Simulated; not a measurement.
# linear Ir chain: one bond drawn out, part 5 of 5

Aim: how does the conductance of a linear Ir chain fall as one bond is opened?

DFT PBE, plane waves, PAW; relaxation of a chain's period (the session's first sound run).

So far, conductance of the junction (G₀): step 4 (transmission between the leads, stretch of the bond -0.2 Å …) 4.64; step 9 (stretch of the bond 1.8 Å) 0.429; step 11 (stretch of the bond 2.5 Å) 0.119; step 12 (stretch of the bond 3.3 Å, k-mesh 1×1×4) 0.0225; step 13 (stretch of the bond 4.2 Å, k-mesh 1×1×4) 0.00313.

## 17. A varied input

This step: DFT PBE, plane waves, PAW; transmission of a junction in a chain; changed: scf.occupations.width = null, scf.occupations.method = "tetrahedron_uncorrected", basis.ecutrho_ratio = 4.

The atoms of the transmission run (1.2 Å) are kept and the input is varied, to see whether the result depends on it.

input.yaml

```yaml
crystal:
  lattice:
    - [7.5, 0.0, 0.0]
    - [0.0, 7.5, 0.0]
    - [0.0, 0.0, 28.596004876]
  atoms:
    - { symbol: Ir, position: [0.5, 0.5, 0.0], spin: 0.46 }
    - { symbol: Ir, position: [0.5, 0.5, 0.079836341], spin: 0.46 }
    - { symbol: Ir, position: [0.5, 0.5, 0.159672683], spin: 0.46 }
    - { symbol: Ir, position: [0.5, 0.5, 0.239509024], spin: 0.46 }
    - { symbol: Ir, position: [0.5, 0.5, 0.319345365], spin: 0.46 }
    - { symbol: Ir, position: [0.5, 0.5, 0.399181707], spin: 0.46 }
    - { symbol: Ir, position: [0.5, 0.5, 0.520981952], spin: 0.46 }
    - { symbol: Ir, position: [0.5, 0.5, 0.600818293], spin: 0.46 }
    - { symbol: Ir, position: [0.5, 0.5, 0.680654635], spin: 0.46 }
    - { symbol: Ir, position: [0.5, 0.5, 0.760490976], spin: 0.46 }
    - { symbol: Ir, position: [0.5, 0.5, 0.840327317], spin: 0.46 }
    - { symbol: Ir, position: [0.5, 0.5, 0.920163659], spin: 0.46 }
magnetization:
  spin_polarized: true
kpoints:
  mp_grid: { grid: [1, 1, 5] }
scf:
  occupations: { method: tetrahedron_uncorrected }
hamiltonian:
  xc: pbe
output:
  transmission:
    e_range: [-2, 2]
    de: 0.035
    kmesh: [1, 1]
    reduced_basis: true
    leads: [[11, 0]]
  dos: { projected: true, e_range: [-4, 3] }
  write_potential: true
  write_density: true
  volumetric_format: npy
basis:
  ecutrho_ratio: 4
```

Command:

```
$ dft run input.yaml --threads 4 --pin off --max-ram 8192MiB --backend cpu --events-out ev --progress --plain --runs-dir out
```

Numbers of over 12 decimals in the logs are rounded to 6 here.

The program printed:

```text
[...]
Crystal: 12 atoms, lattice volume = 1608.525 Å³
Basis set: ecut = 420 eV, 31455 PW (Γ)
Bands: 126, of which v1, the nominal top of the filled ones, is band 102 counted from 1 (101 counted from 0)
Symmetry: 16 space group operations
[...]
k-points: 3 of 5
[...]
Starting moments: Σ|m| = 5.52 μB on 12 of 12 sites
[...]
SCF iter   1: F=—  HF=-143178.538355 eV  |F-HF|=—  |Δ(HF+E_count)|=         —  Δρ=1.44e-2 (↑1.44e-2 ↓1.34e-2)  dr2=1.33e1  dr2_m=2.91e-1  M=5.454 μB ∫|m|=5.455 μB  β_m=0.30  ethr=3.10e-3  ⟨swp⟩=6.0  Hψ=2618  notcnv=0  defer=36
[...]
SCF iter  11: F=—  HF=-143176.272699 eV  |F-HF|=—  |Δ(HF+E_count)|=   9.77e-3  Δρ=3.51e-3 (↑2.32e-3 ↓3.51e-3)  dr2=1.19e0  dr2_m=5.71e-2  M=8.628 μB ∫|m|=8.768 μB  β_m=0.30  ethr=2.57e-3  ⟨swp⟩=1.5  Hψ=742  notcnv=0  defer=93
[...]
spin-set hold released at iteration 11 (site moments contracting): the magnetisation degrees of freedom join the quasi-Newton model from the next iteration; the mixer history was flushed
SCF iter  12: F=—  HF=-143179.156386 eV  |F-HF|=—  |Δ(HF+E_count)|=    2.88e0  Δρ=2.32e-2 (↑1.56e-2 ↓2.32e-2)  dr2=2.65e2  dr2_m=7.92e-1  M=6.000 μB ∫|m|=6.124 μB  β_m=0.03  ethr=5.83e-4  ⟨swp⟩=3.0  Hψ=1199  notcnv=0  defer=87  recentre
[...]
SCF iter  59: F=-143176.299214 eV  HF=-143176.299214 eV  |F-HF|=1.77e-8  |Δ(HF+E_count)|=   2.68e-9  Δρ=8.84e-7 (↑7.22e-7 ↓8.84e-7)  dr2=2.41e-8  dr2_m=6.13e-9  M=8.899 μB ∫|m|=9.364 μB  ethr=4.90e-11  ⟨swp⟩=9.5  Hψ=2342  notcnv=0
SCF 1 converged in 59 iterations: F = -143176.299214 eV  dr2 = 2.41e-8
[...]
transmission: 72 of 432 steps passed
transmission: 108 of 432 steps passed
[...]
transmission: 432 of 432 steps passed
[...]
SCF converged after 59 iterations
Magnetization: 8.8990 μB (106.4495 up, 97.5505 down)
Absolute magnetization: 9.3555 μB (∫|ρ↑−ρ↓|, with the PAW one-centre terms)
[...]
Per-site moments (μB) at R_I (Å): [(0.305236, 0.941738), (0.639757, 0.941738), (0.485627, 0.941738), (0.187025, 0.941738), (0.566746, 0.941738), (0.938236, 0.941738), (0.938236, 0.941738), (0.566746, 0.941738), (0.187025, 0.941738), (0.485627, 0.941738), (0.639757, 0.941738), (0.305236, 0.941738)]
Free energy (F): -143176.299214 eV
[...]
Internal energy: -143176.299213 eV  (E = F + TS)
E sigma→0 (E₀):  -143176.299214 eV
Entropy (-TS):   -0.000001 eV (-0.000 meV/atom)
Fermi energy:    -2.379227 eV
[...]
--- Band table (eV; the first three rows and the last of 6) ---
  k-point 0 ↑: bands = [... 98 lower, -2.8997, -2.8885, -2.8885, -2.7853, -2.7788, -2.7551, -2.7029, -2.6972, ... 20 higher]
  k-point 1 ↑: bands = [... 98 lower, -2.9009, -2.8335, -2.8335, -2.7845, -2.7781, -2.7361, -2.7031, -2.6974, ... 20 higher]
  k-point 2 ↑: bands = [... 98 lower, -2.9027, -2.7832, -2.7770, -2.7490, -2.7490, -2.7067, -2.7034, -2.6977, ... 20 higher]
  k-point 2 ↓: bands = [... 98 lower, -2.3450, -2.2716, -2.2716, -2.2468, -2.2291, -2.2269, -2.1675, -2.1658, ... 20 higher]
--- Transmission ---
  basis      : 497 plane waves across, 36 finite elements along
  points     : 1, standing for a mesh of 1 x 1
[...]
filled         : 39.9 meV over the level at which it is neutral
    channels       : 4.000000e0 up, 6.000000e0 down
[...]
junction   : crystal 0 to crystal 0, -0.44 to 25.87 Å
    transmission   : 9.797967e-1 up, 1.642688e0 down
[...]
conductance    : 1.7421e14 S/m² at 300 K (1.7484e14 on every other energy)
[...]
resistance     : 4.2867e-3 Ω µm² beyond half of each lead's own
```

Elapsed: 1.9 min, on 4 threads of AMD EPYC 7R43, shared host; peak memory 3.8 GiB.

This step gave:

```
total moment                                                  : 8.899 μB
absolute moment                                               : 9.355 μB
transmission at the energy nearest the Fermi level, spin up   : 0.9798
transmission at the energy nearest the Fermi level, spin down : 1.643
step of the lead's Hamiltonian                                : 114.1 meV
conductance of the lead as this run defines it                : 5.000 G₀
conductance of the junction                                   : 1.265 G₀
```

Table of transmission by energy, zero at the Fermi level:

```
energy (eV)  spin up  spin down
     -2.000    0.846      0.352
     -1.790    0.603      0.381
     -1.720    0.765      0.384
     -1.615    0.610      0.409
     -1.405    0.765      0.508
     -1.195     1.03      0.618
     -0.985     1.21      0.661
     -0.915     1.26      0.670
     -0.810     1.08      0.688
     -0.600     1.08      0.754
     -0.390     1.05      0.861
     -0.215     1.01      0.936
     -0.005    0.980       1.64
      0.030    0.977       1.85
      0.205    0.975       1.09
      0.415    0.984       1.24
      0.590    0.992       1.26
      0.800     1.01       1.18
      1.010     1.03       1.13
      1.080     1.03       1.07
      1.185     1.03       1.08
      1.395    1.000       1.09
      1.605    0.957       1.13
      1.815    0.917       1.17
```

Site moment by atom:

```
atom  site moment (μB)
 Ir1             0.305
 Ir2             0.640
 Ir3             0.486
 Ir4             0.187
 Ir5             0.567
 Ir6             0.938
 Ir7             0.938
 Ir8             0.567
 Ir9             0.187
Ir10             0.486
Ir11             0.640
Ir12             0.305
```

It took 1.9 min against 4.8 min for the run it varies, and the conductance is 1.26 G₀ against 1.06 G₀.

The two runs compared:

```
                                                     quantity  this run  the run it varies  difference
                                            total moment (μB)    8.8990             8.8791      0.0199
                                         absolute moment (μB)    9.3555             9.3662     -0.0107
  transmission at the energy nearest the Fermi level, spin up   0.97980            0.96252      0.0173
transmission at the energy nearest the Fermi level, spin down    1.6427             1.1444       0.498
          conductance of the lead as this run defines it (G₀)    4.9997             5.0006     -8.7e-4
                             conductance of the junction (G₀)    1.2647             1.0588       0.206
```

One result that differs is the transmission at the energy nearest the Fermi level, spin down, 1.64 against 1.14.

## 18. What came out

| Property | Result |
| --- | --- |
| conductance, bond stretched by -0.2 Å | 4.64 G₀ |
| conductance, bond stretched by 0.3 Å | 4.30 G₀ |
| conductance, bond stretched by 0.7 Å | 2.64 G₀ |
| conductance, bond stretched by 1.2 Å | 1.06 G₀ |
| conductance, bond stretched by 1.8 Å | 0.429 G₀ |
| conductance, bond stretched by 2.5 Å | 0.119 G₀ |
| conductance, bond stretched by 3.3 Å | 0.0225 G₀ |
| conductance, bond stretched by 4.2 Å | 0.00313 G₀ |
| mean slope of −ln G over the 4 widest gaps | 2.06 per Å, one decade in 1.12 Å |

In words: The conductance falls from 4.64 G₀ to 0.00313 G₀ as the bond goes from -0.2 to 4.2 Å of stretch. The fit over the 4 widest gaps begins near contact or bends, so its slope of 2.06 per Å is a mean and no vacuum decay constant. The other bonds were kept at the relaxed length, so the jump to contact of a real chain is absent. Transport is coherent and elastic here: the atoms are frozen, so scattering by vibrations plays no part. Spin-orbit coupling is left out, which matters for the bands of heavy atoms. No search over magnetic orders was made; another may lie lower. In 9 runs the program finds the step of the lead's Hamiltonian too large, so longer leads may change the transmission. One term of the program's error estimate for a conductance, of a junction or of the perfect wire, reaches 38 % in this session. For the perfect chain only parallel moments were started; its antiparallel and spiral orders were not tested. The lead's cell of one atom keeps the chain straight and evenly spaced; a zigzag or dimerised form may lie lower.

[Logs are printed without paths, hosts, clocks, repeated set-up lines and the standing remarks that a program may print on its own settings, such as how far it seeks lower states.]

[Hosts, paths, dates, database ids (printed as entryN), source tags and the programs' standing remarks are cut or masked in the printed files.]
